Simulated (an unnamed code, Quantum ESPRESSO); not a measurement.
# Evanescent states of MgSe, rock salt type, lattice constant set to 5.535 Å, part 3 of 4

Aim: how fast states decay in the gap of MgSe, rock salt type, lattice constant set to 5.535 Å.

Quantum ESPRESSO 7.5; plane-wave DFT, LDA, GBRV ultrasoft pseudopotentials; cross-check by the unnamed code with PAW datasets.

So far. Step 2 (Ground state): The run needed 8 iterations to bring the estimated error under 1e-09 Ry.

The structure was built from a prototype and need not be the compound's stable phase.

## Step 3: Complex band structure (continued)

Level of this step: complex band structure by pwcond; plane-wave DFT, LDA, GBRV ultrasoft pseudopotentials (Quantum ESPRESSO).

K across = (1/2, 1/2) in the cell's reciprocal vectors; values within 0.0025 1/Å of each other count once, columns are sorted by size at each energy, a dash where no further value was kept. Im kz of the slowest decaying states against energy, zero at the highest filled level of the SCF mesh:

```
energy (eV)  decay 1 (Å⁻¹)  decay 2 (Å⁻¹)  decay 3 (Å⁻¹)
      -1.92           2.05           2.23              -
      -1.68          0.025          0.028           2.03
      -1.20          0.203          0.225           2.00
      -0.96          0.229          0.264           1.99
      -0.72          0.243          0.293           1.97
      -0.24          0.251          0.329           1.94
       0.00          0.246           0.34           1.93
       0.24          0.237          0.347           1.91
       0.72          0.205          0.354           1.88
       0.96          0.179          0.353           1.86
       1.20          0.144           0.35           1.85
       1.68          0.336           1.82           1.93
       1.92          0.326           1.80           1.90
       2.16          0.314           1.79           1.87
       2.64          0.282           1.75           1.81
       2.88          0.261           1.74           1.78
       3.36          0.205           1.70           1.73
       3.60          0.166           1.69           1.70
       3.84           0.11           1.67           1.84
       4.32          0.042           1.61           1.63
       4.56          0.082           1.58           1.62
       4.80          0.102           1.55           1.60
       5.28          0.118           1.50           1.56
       5.52          0.119           1.47           1.54
       5.76          0.114           1.43           1.53
       6.24           0.09           1.37           1.49
       6.48          0.064           1.34           1.47
       6.72           1.31           1.45           1.61
       7.20           1.24           1.41           1.57
       7.44           1.21           1.39           1.55
```

K across = (1/4, 0) in the cell's reciprocal vectors; values within 0.0025 1/Å of each other count once, columns are sorted by size at each energy, a dash where no further value was kept. Table of Im kz of the slowest decaying states by energy, zero at the highest filled level of the SCF mesh:

```
energy (eV)  decay 1 (Å⁻¹)  decay 2 (Å⁻¹)  decay 3 (Å⁻¹)
      -1.92          0.104          0.511          0.934
      -1.68          0.135          0.395          0.906
      -1.44          0.146          0.212          0.877
      -1.20          0.141          0.847           1.40
      -0.96          0.115          0.817           1.37
      -0.72          0.016          0.787           1.35
      -0.48          0.756           1.32           1.37
      -0.24          0.067          0.725           1.29
       0.00           0.15          0.158          0.693
       0.24          0.205          0.305          0.661
       0.72          0.258          0.456          0.593
       0.96          0.274          0.505          0.557
       1.20          0.285          0.519          0.547
       1.44          0.292          0.479          0.583
       1.68          0.294          0.436          0.617
       1.92          0.293          0.389          0.652
       2.16          0.289          0.335          0.692
       2.40          0.271          0.281          0.786
       2.64          0.186          0.268          0.774
       2.88          0.251          0.759           1.02
       3.12          0.227          0.743          0.991
       3.36          0.193          0.726          0.962
       3.60           0.14          0.707          0.932
       3.84          0.686          0.896          0.901
       4.08          0.058          0.663          0.855
       4.32          0.031          0.148          0.639
       4.56          0.089          0.182          0.613
       4.80          0.105          0.198          0.585
       5.28          0.088          0.206          0.521
       5.52          0.042            0.2          0.484
       5.76          0.189          0.442          0.611
       6.00          0.171          0.312          0.398
       6.24          0.138          0.144          0.344
       6.48          0.099          0.197          0.277
       6.72          0.185          0.201          0.387
       6.96          0.183          0.292           1.54
       7.20          0.111           0.14           1.51
       7.44          0.044          0.163           1.49
```

## Step 4: Complex band structure, with ewind = 2.0 and epsproj = 0.001

How much does a setting matter? One run is repeated with a change.

cbs.w.in reads:

```
&inputcond
  outdir = './out'
  prefixl = 'scf'
  band_file = 'cbs.w'
  ikind = 0
  ewind = 2.0
  epsproj = 0.001
  nz1 = 7
  energy0 = 7.44
  denergy = -0.24
/
4
  0.00000000 0.00000000 1.00000000
  0.50000000 0.00000000 1.00000000
  0.50000000 0.50000000 1.00000000
  0.25000000 0.00000000 1.00000000
40
```

Run with:

```sh
> OMP_NUM_THREADS=1 mpirun -n 2 pwcond.x -in cbs.w.in > cbs.w.out
```

What it wrote:

```text
[banner, memory and clock lines left out]
Program PWCOND v.7.5 starts
[citation notice left out]

[...]
./out/scf.save/

     IMPORTANT: XC functional enforced from input :
     Exchange-correlation= PZ
                           (   1   1   0   0   0   0   0)
     Any further DFT definition will be discarded
     Please, verify this is what you really want

     Reading collected, re-writing distributed wavefunctions

===== INPUT FILE containing the left lead =====

     GEOMETRY:

     lattice parameter (alat)  =       7.3961  a.u.
     the volume                =     572.1626 (a.u.)^3
     the cross section         =      54.7020 (a.u.)^2
     l of the unit cell        =       1.4142 (alat)
     number of atoms/cell      =            4
     number of atomic types    =            2

     crystal axes: (cart. coord. in units of alat)
               a(1) = (  1.0000  0.0000  0.0000 )
               a(2) = (  0.0000  1.0000  0.0000 )
               a(3) = (  0.0000  0.0000  1.4142 )

   Cartesian axes

     site n.     atom                  positions (alat units)
          1        Mg     tau(  1)=(  0.0000  0.0000  1.4142  )
          2        Se     tau(  2)=(  0.5000  0.5000  1.4142  )
          3        Mg     tau(  3)=(  0.5000  0.5000  0.7071  )
          4        Se     tau(  4)=(  0.0000  0.0000  0.7071  )

     nr1s                      =           30
     nr2s                      =           30
     nr3s                      =           45
     nr1sx                     =           30
     nr2sx                     =           30
     nr3sx                     =           45
     nr1                       =           36
     nr2                       =           36
     nr3                       =           48
     nr1x                      =           36
     nr2x                      =           36
     nr3x                      =           48

 _______________________________
  Radii of nonlocal spheres:

     type       ibeta     ang. mom.          radius (alat units)
       Mg         1         0                    0.2048
       Mg         2         0                    0.2048
       Mg         3         0                    0.2048
       Mg         4         1                    0.2048
       Mg         5         1                    0.2048
       Mg         6         2                    0.2048
       Mg         7         2                    0.2048
       Se         1         0                    0.2445
       Se         2         0                    0.2445
       Se         3         1                    0.2445
       Se         4         1                    0.2445
       Se         5         2                    0.2445
       Se         6         2                    0.2445
----- General information -----

----- Complex band structure calculation -----

     nrx                       =           30
     nry                       =           30
     nz1                       =            7

     energy0               =         7.4E+00
     denergy               =        -2.4E-01
     nenergy               =         40
     ecut2d                =         4.0E+01
     ewind                 =         2.0E+00
     epsproj               =         1.0E-03

     number of k_|| points=    4
                       cryst. coord.
        k(    1) = (   0.0000000   0.0000000), wk =   0.2500000
        k(    2) = (   0.5000000   0.0000000), wk =   0.2500000
        k(    3) = (   0.5000000   0.5000000), wk =   0.2500000
        k(    4) = (   0.2500000   0.0000000), wk =   0.2500000
----- Information about left lead -----

     nocros                   =           37
     noins                    =           37
     norb                     =          111
     norbf                    =          111
     nrz                      =           45

      iorb      type   ibeta   ang. mom.   m       position (alat)
        1        1       1        0        1   taunew(   1)=(  0.0000  0.0000  0.0000)
        2        1       2        0        1   taunew(   2)=(  0.0000  0.0000  0.0000)
[...]
111        2       6        2        5   taunew( 111)=(  0.5000  0.5000  1.4142)
 ngper, shell number =          177          27
 ngper, n2d =          177          43
---  E-Ef =    7.4400000  k =    0.0000000   0.0000000
---  ie =          1  ik =          1
 Nchannels of the left tip =            4
 Right moving states:
   k1(2pi/a)   k2(2pi/a)   E-Ef (eV)
   0.0703110   0.0000000   7.4400000
   0.0703110   0.0000000   7.4400000
  -0.2434681  -0.0000000   7.4400000
  -0.4504314  -0.0000000   7.4400000
 Left moving states:
   k1(2pi/a)   k2(2pi/a)   E-Ef (eV)
  -0.0703110   0.0000000   7.4400000
  -0.0703110   0.0000000   7.4400000
   0.2434681  -0.0000000   7.4400000
   0.4504314  -0.0000000   7.4400000

---  E-Ef =    7.2000000  k =    0.0000000   0.0000000
---  ie =          2  ik =          1
 Nchannels of the left tip =            3
 Right moving states:
   k1(2pi/a)   k2(2pi/a)   E-Ef (eV)
  -0.0940708  -0.0000000   7.2000000
  -0.2685219  -0.0000000   7.2000000
  -0.4773184  -0.0000000   7.2000000
 Left moving states:
   k1(2pi/a)   k2(2pi/a)   E-Ef (eV)
   0.0940708   0.0000000   7.2000000
   0.2685219  -0.0000000   7.2000000
   0.4773184  -0.0000000   7.2000000
[... further energies and points left out ...]
---  E-Ef =   -1.6800000  k =    0.2500000   0.0000000
---  ie =         39  ik =          4
 Nchannels of the left tip =            1
 Right moving states:
   k1(2pi/a)   k2(2pi/a)   E-Ef (eV)
   0.3419347   0.0000000  -1.6800000
 Left moving states:
   k1(2pi/a)   k2(2pi/a)   E-Ef (eV)
  -0.3419347   0.0000000  -1.6800000

---  E-Ef =   -1.9200000  k =    0.2500000   0.0000000
---  ie =         40  ik =          4
 Nchannels of the left tip =            1
 Right moving states:
   k1(2pi/a)   k2(2pi/a)   E-Ef (eV)
   0.2972959   0.0000000  -1.9200000
 Left moving states:
   k1(2pi/a)   k2(2pi/a)   E-Ef (eV)
  -0.2972959   0.0000000  -1.9200000

[...]
```

The changed values were drawn from a wide range, not chosen for quality; the comparison shows what they did here together.

Beside the run it was changed from:

```
                                       quantity  this run  unchanged run  difference
peak of the smallest κ at the zone centre (Å⁻¹)     0.135          0.135           0
       peak of the smallest κ at (1/2, 0) (Å⁻¹)     0.274          0.275     -0.0010
     peak of the smallest κ at (1/2, 1/2) (Å⁻¹)     0.251          0.251           0
```

The physical values in this table move by up to 0.36 %.

(Continued in part 4 of 4.)

[Logs are printed without paths, hosts, clocks, repeated set-up lines and the standing remarks that a program may print on its own settings, such as how far it seeks lower states.]

[Hosts, paths, dates, database ids (printed as entryN), source tags and the programs' standing remarks are cut or masked in the printed files.]

[Maps of the electrostatic potential energy from the unnamed code leave out the sawtooth potential of an applied field or a dipole correction, so their vacuum need not be flat; planar profiles and work functions include it.]
